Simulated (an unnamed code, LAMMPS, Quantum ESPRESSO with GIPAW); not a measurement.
# Melt-quench, DFT and GIPAW on a model phosphosilicate glass

Which local units give which NMR lines? A small periodic model is made and every site computed. The system is a phosphosilicate glass of 40 atoms, P2Si6Ca3Na6O23. Measured values for like units in real glasses exist for 29Si in Q2 and 29Si in Q3; they stand at the end.

## 1. A classical quench

A glass has no crystal structure to start from, so one is made by melting and cooling.

6 SiO2, 1 P2O5, 3 CaO and 3 Na2O are placed at random in a cube, melted at 2600 K and cooled at 50 K/ps under a pair potential with partial charges, then annealed from 600 K and put through a short minimisation. The parameters are a working set for making starting structures, not a validated force field for this composition.

glass.data reads:

```
glass

40 atoms
5 atom types

0 8.1833 xlo xhi
0 8.1833 ylo yhi
0 8.1833 zlo zhi

Masses

1 30.974 # P
2 28.085 # Si
3 40.078 # Ca
4 22.990 # Na
5 15.999 # O

Atoms # charge

1 1 3.0000 2.4269 3.4656 4.0459
2 1 3.0000 7.7972 3.9392 1.5240
3 2 2.4000 0.4967 4.3233 7.2698
4 2 2.4000 3.6989 4.3371 2.9831
5 2 2.4000 3.1496 6.8041 5.5468
6 2 2.4000 7.5436 2.3669 2.3753
7 2 2.4000 1.7949 1.7496 0.3232
8 2 2.4000 5.7804 2.7887 4.5884
9 3 1.2000 5.6823 1.3341 2.2719
10 3 1.2000 6.7242 5.9395 7.8299
11 3 1.2000 4.7872 1.5282 6.7145
12 4 0.6000 2.0202 3.0036 2.2475
13 4 0.6000 5.0556 3.2367 0.9696
14 4 0.6000 1.7772 7.4146 7.4492
15 4 0.6000 3.4708 2.1317 4.4908
16 4 0.6000 1.0467 0.9721 6.5058
17 4 0.6000 5.7597 7.0128 4.2868
18 5 -1.2000 1.2673 8.0121 4.9040
19 5 -1.2000 2.8093 4.8692 7.1180
20 5 -1.2000 5.6601 0.7283 3.9951
21 5 -1.2000 4.5753 6.5861 6.9372
22 5 -1.2000 2.9987 7.6957 3.7365
23 5 -1.2000 6.3426 2.7297 6.7765
24 5 -1.2000 6.5506 4.9381 3.5902
[... 13 lines left out ...]
38 5 -1.2000 7.5224 4.4175 5.3488
39 5 -1.2000 8.0843 6.5595 5.3520
40 5 -1.2000 8.1398 6.0849 1.6678
```

in.glass reads:

```
units metal
atom_style charge
boundary p p p
read_data glass.data
pair_style hybrid/overlay coul/dsf 0.25 8.0 pedone 5.5
pair_coeff * * coul/dsf
pair_coeff 1 1 pedone 0 1 1 20 # P-P
pair_coeff 1 2 pedone 0 1 1 20 # P-Si
pair_coeff 1 3 pedone 0 1 1 20 # P-Ca
pair_coeff 1 4 pedone 0 1 1 20 # P-Na
pair_coeff 1 5 pedone 0.831326 2.585833 1.80079 1 # P-O
pair_coeff 2 2 pedone 0 1 1 20 # Si-Si
pair_coeff 2 3 pedone 0 1 1 20 # Si-Ca
pair_coeff 2 4 pedone 0 1 1 20 # Si-Na
pair_coeff 2 5 pedone 0.340554 2.0067 2.1 1 # Si-O
pair_coeff 3 3 pedone 0 1 1 20 # Ca-Ca
pair_coeff 3 4 pedone 0 1 1 20 # Ca-Na
pair_coeff 3 5 pedone 0.030211 2.241334 2.923245 5 # Ca-O
pair_coeff 4 4 pedone 0 1 1 20 # Na-Na
pair_coeff 4 5 pedone 0.023363 1.763867 3.006315 5 # Na-O
pair_coeff 5 5 pedone 0.042395 1.379316 3.618701 22 # O-O
neigh_modify every 1 delay 0 check yes one 4000
minimize 1e-6 1e-6 300 3000
reset_timestep 0
timestep 0.001
velocity all create 2600 4112 mom yes rot yes
thermo_style custom step temp pe press vol density
thermo 5000
fix 1 all nvt temp 2600 2600 0.1
run 20000
unfix 1
timestep 0.002
thermo 1916
dump 1 all custom 4600 quench.dump id type xs ys zs
dump_modify 1 sort id
fix 2 all nvt temp 2600 300 0.1
run 23000
unfix 2
undump 1
thermo 2500
fix 3 all npt temp 600 300 0.1 iso 1.0 1.0 1.0
run 15000
unfix 3
fix 4 all box/relax iso 0.0
minimize 1e-10 1e-8 2000 20000
write_dump all custom final.dump id type xs ys zs modify sort id
```

Run with:

```sh
lmp -in in.glass -log none -nocite
```

Numbers of over 12 decimals in the logs are rounded to 6 here.

Log:

```text
LAMMPS
  orthogonal box = (0 0 0) to (8.1833 8.1833 8.1833)
  40 atoms
   Step          Temp          E_pair         E_mol          TotEng         Press
         0   0             -114.64257      0             -114.64257      453757.98
       126   0             -554.22644      0             -554.22644      13601.607
Loop on 1 procs for 126 steps with 40 atoms
Minimization stats:
  Stopping criterion = linesearch alpha is zero
  Energy initial, next-to-last, final =
      -114.64257172327  -554.226443252678  -554.226443252678
   Step          Temp          PotEng         Press          Volume        Density
         0   2600          -554.22644      39148.393      548.00613      2.5956509
      5000   2168.6179     -545.57432      48276.785      548.00613      2.5956509
     10000   3061.7642     -543.50963      38887.429      548.00613      2.5956509
     15000   2161.9609     -545.25098      71538.991      548.00613      2.5956509
     20000   2273.5535     -540.68754      46135.686      548.00613      2.5956509
Loop on 1 procs for 20000 steps with 40 atoms
   Step          Temp          PotEng         Press          Volume        Density
     20000   2273.5535     -540.68754      46135.686      548.00613      2.5956509
     21076   2701.6109     -544.2577       96160.724      548.00613      2.5956509
     22992   2393.8572     -542.4018       53020.939      548.00613      2.5956509
     24908   2420.3149     -545.10284      65134.046      548.00613      2.5956509
     26824   1626.5158     -546.53036      18245.779      548.00613      2.5956509
     28740   1745.2895     -546.71048      58696.125      548.00613      2.5956509
     30656   1168.2989     -549.21933      17196.628      548.00613      2.5956509
     32572   1737.5945     -551.23719      30910.614      548.00613      2.5956509
     34488   1157.7447     -553.32609      25744.716      548.00613      2.5956509
     36404   849.54628     -553.13742     -29259.25       548.00613      2.5956509
     38320   809.51481     -554.66071      9793.0087      548.00613      2.5956509
     40236   601.25354     -555.78718      11598.3        548.00613      2.5956509
     42152   353.63824     -557.12539      14246.059      548.00613      2.5956509
     43000   211.65984     -557.5871      -6603.0528      548.00613      2.5956509
Loop on 1 procs for 23000 steps with 40 atoms
   Step          Temp          PotEng         Press          Volume        Density
     43000   211.65984     -557.5871      -6603.0528      548.00613      2.5956509
     45000   564.29077     -556.17716      2260.8798      559.04882      2.5443799
     47500   492.43828     -556.49609     -28738.556      568.96821      2.5000212
     50000   424.07694     -556.42077     -970.96377      539.9687       2.6342871
     52500   387.10245     -556.78144      2991.2492      548.88921      2.5914749
     55000   384.54146     -557.52311     -8928.2364      552.05685      2.5766053
     57500   299.93324     -557.39619     -9005.3338      549.67019      2.5877928
     58000   257.48673     -557.47719     -3619.9185      560.21541      2.5390815
Loop on 1 procs for 15000 steps with 40 atoms
WARNING: Energy due to 1 extra global DOFs will be included in minimizer energies
   Step          Temp          PotEng         Press          Volume        Density
     58000   257.48673     -557.47719     -3619.9185      560.21541      2.5390815
     58057   257.48673     -558.50992      2606.5487      554.69151      2.5643669
Loop on 1 procs for 57 steps with 40 atoms
Minimization stats:
  Stopping criterion = energy tolerance
  Energy initial, next-to-last, final =
     -557.477190961446  -558.509923462215  -558.509923476999
```

## 2. Relaxing the model

Shieldings move by ppm for hundredths of an ångström, so the atoms must first be relaxed by DFT. Cell and atoms are free.

This step: DFT, PBE, plane waves, PAW, scalar-relativistic, relaxation; PAW set soft_1 (unnamed code).

input.yaml reads:

```yaml
crystal:
  lattice:
    - [8.2164428871, 0.0, 0.0]
    - [0.0, 8.2164428871, 0.0]
    - [0.0, 0.0, 8.2164428871]
  atoms:
    - { symbol: P, position: [0.279574, 0.813992, 0.821405] }
    - { symbol: P, position: [0.103235, 0.20703, 0.326062] }
    - { symbol: Si, position: [0.332713, 0.692224, 0.316131] }
    - { symbol: Si, position: [0.58869, 0.539341, 0.091261] }
    - { symbol: Si, position: [0.781157, 0.844519, 0.934698] }
    - { symbol: Si, position: [0.172839, 0.147169, 0.696234] }
    - { symbol: Si, position: [0.99406, 0.845077, 0.229436] }
    - { symbol: Si, position: [0.764476, 0.369916, 0.394818] }
    - { symbol: Ca, position: [0.468622, 0.470424, 0.693944] }
    - { symbol: Ca, position: [0.422942, 0.145597, 0.018585] }
    - { symbol: Ca, position: [0.648339, 0.750182, 0.533639] }
    - { symbol: Na, position: [0.917924, 0.495338, 0.773543] }
    - { symbol: Na, position: [0.023648, 0.751851, 0.570473] }
    - { symbol: Na, position: [0.631401, 0.019842, 0.255252] }
    - { symbol: Na, position: [0.765335, 0.155228, 0.764009] }
    - { symbol: Na, position: [0.490094, 0.049852, 0.551227] }
    - { symbol: Na, position: [0.218811, 0.439643, 0.984633] }
    - { symbol: O, position: [0.698819, 0.674517, 0.00067] }
    - { symbol: O, position: [0.357249, 0.560287, 0.454436] }
    - { symbol: O, position: [0.74936, 0.489541, 0.551121] }
    - { symbol: O, position: [0.192702, 0.944597, 0.712778] }
    - { symbol: O, position: [0.675332, 0.000321, 0.984662] }
    - { symbol: O, position: [0.679375, 0.207378, 0.449062] }
    - { symbol: O, position: [0.037094, 0.224235, 0.800506] }
    - { symbol: O, position: [0.141295, 0.727717, 0.283818] }
    - { symbol: O, position: [0.839165, 0.81441, 0.339506] }
    - { symbol: O, position: [0.152984, 0.192728, 0.504783] }
    - { symbol: O, position: [0.420637, 0.856948, 0.375548] }
    - { symbol: O, position: [0.426183, 0.62174, 0.159659] }
    - { symbol: O, position: [0.946036, 0.842504, 0.043506] }
    - { symbol: O, position: [0.298153, 0.90126, 0.980751] }
    - { symbol: O, position: [0.046678, 0.036907, 0.274083] }
    - { symbol: O, position: [0.693468, 0.457207, 0.235032] }
    - { symbol: O, position: [0.446608, 0.770868, 0.752896] }
    - { symbol: O, position: [0.530485, 0.406508, 0.966888] }
    - { symbol: O, position: [0.183942, 0.656993, 0.818176] }
    - { symbol: O, position: [0.952132, 0.31651, 0.334426] }
    - { symbol: O, position: [0.350502, 0.2063, 0.737557] }
    - { symbol: O, position: [0.819104, 0.839188, 0.744951] }
    - { symbol: O, position: [0.233666, 0.260814, 0.210681] }
  symmetry: { detect: false }
kpoints:
  mp_grid: { grid: [2, 2, 2] }
scf:
  occupations: { method: fermi_dirac, width: 0.05 }
hamiltonian:
  xc: pbe
  pseudopotentials: { kind: paw, paw: { folder: soft_1 } }
output:
  forces: true
  stress: true
relax:
  f_tol: 0.04
  max_steps: 160
  escape_saddle: false
  cell: { stress_tol: 0.4, fix: [] }
```

Run with:

```sh
dft run input.yaml --threads 4 --pin off --max-ram 14336MiB --backend cpu --events-out ev --progress --plain --runs-dir out
```

Log:

```text
Engine: dft, aarch64-unknown-linux-gnu
Pseudopotentials: kind: paw
Pseudopotential: P, paw, valence charge 5, recommended cutoff 420 eV (normal), soft_1/P.paw
Pseudopotential: Si, paw, valence charge 4, recommended cutoff 420 eV (normal), soft_1/Si.paw
Pseudopotential: Ca, paw, valence charge 10, recommended cutoff 420 eV (normal), soft_1/Ca.paw
Pseudopotential: Na, paw, valence charge 9, recommended cutoff 420 eV (normal), soft_1/Na.paw
Pseudopotential: O, paw, valence charge 6, recommended cutoff 420 eV (normal), soft_1/O.paw
Functional definition: PBE
  parameter kappa = 0.804
  parameter beta = 0.066725
  exchange = pbe_x(kappa = kappa, mu = beta*pi^2/3)
  correlation = pbe_c(beta = beta)
Crystal: 40 atoms, lattice volume = 554.692 Å³
Basis set: ecut = 420 eV, 10827 PW (Γ), exchange–correlation on 120×120×120 points (8 copies of the dense FFT grid, shifted against one another)
Bands: 168, of which v1, the nominal top of the filled ones, is band 128 counted from 1 (127 counted from 0)
Symmetry: 1 space group operations
k-points: 8
Non-local potential: P, projectors of the file, l = 0: 2, l = 1: 2, l = 2: 1
Non-local potential: Si, projectors of the file, l = 0: 2, l = 1: 2, l = 2: 1
Non-local potential: Ca, projectors of the file, l = 0: 3, l = 1: 2, l = 2: 2
Non-local potential: Na, projectors of the file, l = 0: 3, l = 1: 2, l = 2: 1
Non-local potential: O, projectors of the file, l = 0: 2, l = 1: 2, l = 2: 1
PAW form: soft (Blöchl's): semilocal exchange-correlation on the pseudo side does not see the compensation charge
PAW one-centre angular grid: P, 110 points (default); XC on 64 Gauss nodes
PAW one-centre angular grid: Si, 110 points (default); XC on 64 Gauss nodes
PAW one-centre angular grid: Ca, 110 points (default); XC on 64 Gauss nodes
PAW one-centre angular grid: Na, 110 points (default); XC on 64 Gauss nodes
PAW one-centre angular grid: O, 110 points (default); XC on 64 Gauss nodes
Initial density: superposition of atomic densities (chi_scale 0.1, normalization cell, long waves kept (reshape's long-wave potential 0.92 eV rms))
Initial wavefunctions: pseudopotential atomic-orbital guess
Functional: x = pbe(κ = 0.804, μ = 0.219515), c = pbe(β = 0.066725)
SCF iter   1: F=—  HF=-32819.837340 eV  |F-HF|=—  |Δ(HF+E_count)|=         —  Δρ=1.29e-1  dr2=2.71e2  ethr=3.10e-3  ⟨swp⟩=10.8  Hψ=7799  notcnv=0  defer=151
preconditioner: auto → LDOS  [insulator: Δε(μ)=0.272 eV  Ē_g=12.288 eV  σ=0.050 eV  W_gap=0.87  n_scr=122 (ndim 8)  ℏωp=21.4 eV  f_vac=0.033  D(μ)=2.90/eV (n_scr^D=6)  ε∞_Penn≈4.0  β→1.0]
SCF iter   2: F=—  HF=-32803.886755 eV  |F-HF|=—  |Δ(HF+E_count)|=    1.60e1  Δρ=1.10e-1  dr2=5.72e1  ethr=3.10e-3  ⟨swp⟩=7.4  Hψ=4040  notcnv=0  defer=176
preconditioner: auto → Resta (q_TF=auto, 2.398 Å⁻¹)  ε∞=3.1  [insulator: Δε(μ)=2.076 eV  Ē_g=16.930 eV  σ=0.050 eV  W_gap=1.00  n_scr=122 (ndim 8)  ℏωp=24.3 eV  f_vac=0.141  D(μ)=0.00/eV (n_scr^D=0)  ε∞_Penn≈3.1  β→0.5]
SCF iter   3: F=—  HF=-32788.179228 eV  |F-HF|=—  |Δ(HF+E_count)|=    1.57e1  Δρ=4.27e-2  dr2=8.14e0  ethr=3.10e-3  ⟨swp⟩=6.4  Hψ=3377  notcnv=0  defer=262
SCF iter   4: F=—  HF=-32786.219854 eV  |F-HF|=—  |Δ(HF+E_count)|=    1.96e0  Δρ=1.37e-2  dr2=9.37e-1  ethr=3.10e-3  ⟨swp⟩=3.2  Hψ=2365  notcnv=0  defer=276
SCF iter   5: F=—  HF=-32786.136759 eV  |F-HF|=—  |Δ(HF+E_count)|=   8.31e-2  Δρ=4.56e-3  dr2=1.27e-1  ethr=3.66e-4  ⟨swp⟩=4.5  Hψ=2168  notcnv=0  defer=276
SCF iter   6: F=—  HF=-32786.147816 eV  |F-HF|=—  |Δ(HF+E_count)|=   1.11e-2  Δρ=2.61e-3  dr2=3.90e-2  ethr=4.96e-5  ⟨swp⟩=3.4  Hψ=2169  notcnv=0  defer=276
SCF iter   7: F=—  HF=-32786.144864 eV  |F-HF|=—  |Δ(HF+E_count)|=   2.95e-3  Δρ=9.83e-4  dr2=7.65e-3  ethr=1.52e-5  ⟨swp⟩=3.1  Hψ=2036  notcnv=0  defer=273
[...]
E_band       = -2229.222364
  E_kinetic    = 5799.666134
  E_local      = -21291.496314  (includes V_loc(G=0)·N_el)
  E_nonlocal   = 3332.300515
  E_hartree    = 7539.727327
  E_xc         = -2763.515381
  E_vxc        = -3306.198133  (∫ρ·V_xc dr)
  E_paw        = -12294.360301  (= ΣΔE_a)
  E_vpaw       = -1842.967050  (= ΣTr[D̂ρ^β])
  E_aug_tail   = 0.018387  (compensation charges beyond the density's cutoff)
  E_ewald      = -13113.402488
  E_smearing   = -0.000000  (= −TS)
  E_closure    = -0.000000  (closes the sum)
  Σ components = -32791.062122   (vs F -32791.062122, Δ=0.00e0)
--- Forces (eV/Å), atoms counted from 1 ---
  atom   1  P      0.02524823    -0.01064866     0.00191342
  atom   2  P      0.01498434     0.01295676     0.01111419
  atom   3  Si    -0.00649077    -0.00636227     0.01500116
  atom   4  Si     0.00162932    -0.00921391    -0.00554615
  atom   5  Si    -0.00099093     0.00324109    -0.00647329
  atom   6  Si     0.01573868    -0.00246089    -0.00622509
  atom   7  Si    -0.00327293     0.00921729     0.01186092
  atom   8  Si     0.00687905     0.00654896     0.01102229
  atom   9  Ca     0.00604367    -0.01082853    -0.00288754
  atom  10  Ca     0.00250266     0.00436571    -0.00343918
  atom  11  Ca    -0.00428147    -0.01418719    -0.00463211
  atom  12  Na     0.00215528    -0.00132281    -0.00609640
  atom  13  Na    -0.00479723    -0.00183262     0.00096687
  atom  14  Na     0.00010526     0.00194585    -0.00068147
[...]
atom  36  O     -0.00988760     0.00677314     0.00174245
  atom  37  O     -0.00595001    -0.01630882    -0.00913560
  atom  38  O     -0.00340206     0.00495574    -0.00052060
  atom  39  O      0.00465608     0.00559618     0.00154128
  atom  40  O     -0.00268125    -0.00148695     0.00049508
  max |Σ_I F_I| component: 5.87e-5 eV/Å
--- Stress (GPa, compression-positive) ---
        0.061742       0.017848      -0.001237
        0.017848      -0.016979       0.015218
       -0.001236       0.015218       0.018142
  P = ⅓ Tr σ = 0.0210 GPa (0.210 kbar)
--- Relaxed structure (35 steps of the walk, 31 accepted, 2 SCFs on fresh bases) ---
  F+E_penalty+E_count = -32791.06212234 eV   max|allowed force component| = 2.525e-2 eV/Å   (the final SCF, on the basis selected at the relaxed cell)
  cell:  # Å, volume = 544.0878 Å³
    - [8.826441, 0.275660, -0.159004]
    - [0.275660, 7.569421, 0.455547]
    - [-0.159004, 0.455547, 8.183866]
  atoms:
    - { symbol: P, position: [0.283066, 0.843020, 0.768902] }
    - { symbol: P, position: [0.027402, 0.262179, 0.288873] }
    - { symbol: Si, position: [0.385002, 0.772611, 0.290966] }
    - { symbol: Si, position: [0.562580, 0.491184, 0.129541] }
    - { symbol: Si, position: [0.797701, 0.774239, 0.994498] }
    - { symbol: Si, position: [0.182319, 0.195336, 0.627975] }
    - { symbol: Si, position: [1.015406, 0.841780, 0.287965] }
    - { symbol: Si, position: [0.724321, 0.310132, 0.469417] }
    - { symbol: Ca, position: [0.456897, 0.501673, 0.703880] }
    - { symbol: Ca, position: [0.464372, 0.074272, -0.052971] }
    - { symbol: Ca, position: [0.688933, 0.783931, 0.576283] }
    - { symbol: Na, position: [0.845351, 0.383300, 0.885211] }
    - { symbol: Na, position: [0.015465, 0.573678, 0.629735] }
    - { symbol: Na, position: [0.704831, 0.043231, 0.236755] }
    - { symbol: Na, position: [0.912234, 0.013639, 0.742820] }
    - { symbol: Na, position: [0.432123, 0.140785, 0.425727] }
    - { symbol: Na, position: [0.167515, 0.612565, 1.038450] }
    - { symbol: O, position: [0.705154, 0.616825, 0.097326] }
    - { symbol: O, position: [0.469299, 0.693489, 0.463003] }
    - { symbol: O, position: [0.703929, 0.442234, 0.608309] }
    - { symbol: O, position: [0.194851, 0.971877, 0.618207] }
    - { symbol: O, position: [0.715151, -0.027077, 0.974347] }
    - { symbol: O, position: [0.707544, 0.100214, 0.522826] }
    - { symbol: O, position: [0.036067, 0.267762, 0.712165] }
    - { symbol: O, position: [0.195408, 0.778881, 0.306736] }
    - { symbol: O, position: [0.908120, 0.779367, 0.432510] }
    - { symbol: O, position: [0.168283, 0.256431, 0.414962] }
    - { symbol: O, position: [0.446778, 0.962480, 0.221693] }
    - { symbol: O, position: [0.409845, 0.619220, 0.157725] }
    - { symbol: O, position: [0.956743, 0.782592, 0.110643] }
    - { symbol: O, position: [0.237316, 0.924528, 0.923315] }
[...]
- { symbol: O, position: [0.229465, 0.655215, 0.759283] }
    - { symbol: O, position: [0.891955, 0.344443, 0.379234] }
    - { symbol: O, position: [0.349812, 0.247099, 0.679461] }
    - { symbol: O, position: [0.843826, 0.711034, 0.818626] }
    - { symbol: O, position: [0.052116, 0.365472, 0.127089] }
[key lines of the parts left out:]
SCF converged after 4 iterations
Free energy (F): -32791.062122 eV
Fermi energy:    5.812420 eV
```

It took 8.8 min on 4 threads of Arm Neoverse V1, shared host; peak memory 2.2 GiB; 34 min of CPU time.

(Part 1 of 3 ends here.)

[Banner, clock, file and message-heading lines were taken out of the pw.x and gipaw.x logs.]

[Logs are printed without paths, hosts, clocks, repeated set-up lines and the standing remarks that a program may print on its own settings, such as how far it seeks lower states.]

[Hosts, paths, dates, database ids (printed as entryN), source tags and the programs' standing remarks are cut or masked in the printed files.]

[Where a shifted k mesh is named, it is that of the shielding runs; field gradients and relaxations by the unnamed code can have run on the unshifted mesh.]

[This study's Quantum ESPRESSO runs used a patched development version (8.0dev).]
